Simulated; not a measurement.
Records of electronic-structure calculations.

### (CaS)1(AgCl)2 [001] superlattice, started as rocksalt type: phonons and vibrational spectra

It takes space group I4/mmm (No. 139, tetragonal). Conventional cell: a = 3.916 Å, b = 3.916 Å, c = 15.608 Å, α = 90.00°, β = 90.00°, γ = 90.00°. Nearest to Ag lie 1 S at 2.44 Å and 5 Cl at 2.60 to 2.79 Å. Ca has 2 Cl at 2.76 Å and 4 S at 2.77 Å nearest. Nearest to Cl lie 5 Ag at 2.60 to 2.79 Å and 1 Ca at 2.76 Å. S has 2 Ag at 2.44 Å and 4 Ca at 2.77 Å nearest. Farther neighbours and most contacts between anions are not listed.

```yaml
method: DFT LDA, scalar-relativistic, plane waves, PAW
program: unnamed code
settings_of_one_run: cutoff 420 eV, 8×8×8 k-mesh, fixed occupations
cost: 4 runs, 15 min in all on 4 threads of Intel Xeon Platinum 8375C at 2.90GHz (Ice Lake), shared host (the runs of this entry)
notes: The structure was built from a prototype and need not be the compound’s stable phase. The program’s warnings: symmetry narrowed by fft grid. The starting cell was built on a prototype and not taken from a measurement, so the phase need not exist. With the macroscopic field of the longitudinal modes the top of the zone-centre spectrum lies at 315 cm⁻¹, against 309 cm⁻¹ without it. These are harmonic frequencies at zero temperature: anharmonic shifts, linewidths and thermal expansion are left out.
space_group_after_relaxation_within_0p01_a: I4/mmm
volume_per_atom: 19.9 Å³
gap_on_the_k_mesh: 1.13 eV
highest_optical_mode_at_the_zone_centre_no_lo_to_term: 309 cm⁻¹
top_of_the_zone_centre_spectrum_with_the_field: 315 cm⁻¹
lowest_optical_zone_centre_mode: 27.2 cm⁻¹
mean_high_frequency_dielectric_constant: 5.70
mean_static_dielectric_constant: 16.6
largest_born_charge_third_of_the_trace: 2.44 e
imaginary_modes_at_gamma_the_only_wavevector_solved: none
```

The structure is stable against zone-centre distortions, since no mode there is imaginary; other wavevectors were not solved, so zone-boundary instabilities are untested. Without the field, the optical modes at Γ span 27 to 309 cm⁻¹.

[Logs are printed without paths, hosts, clocks, repeated set-up lines and the standing remarks that a program may print on its own settings, such as how far it seeks lower states.]

[Hosts, paths, dates, database ids (printed as entryN), source tags and the programs' standing remarks are cut or masked in the printed files.]
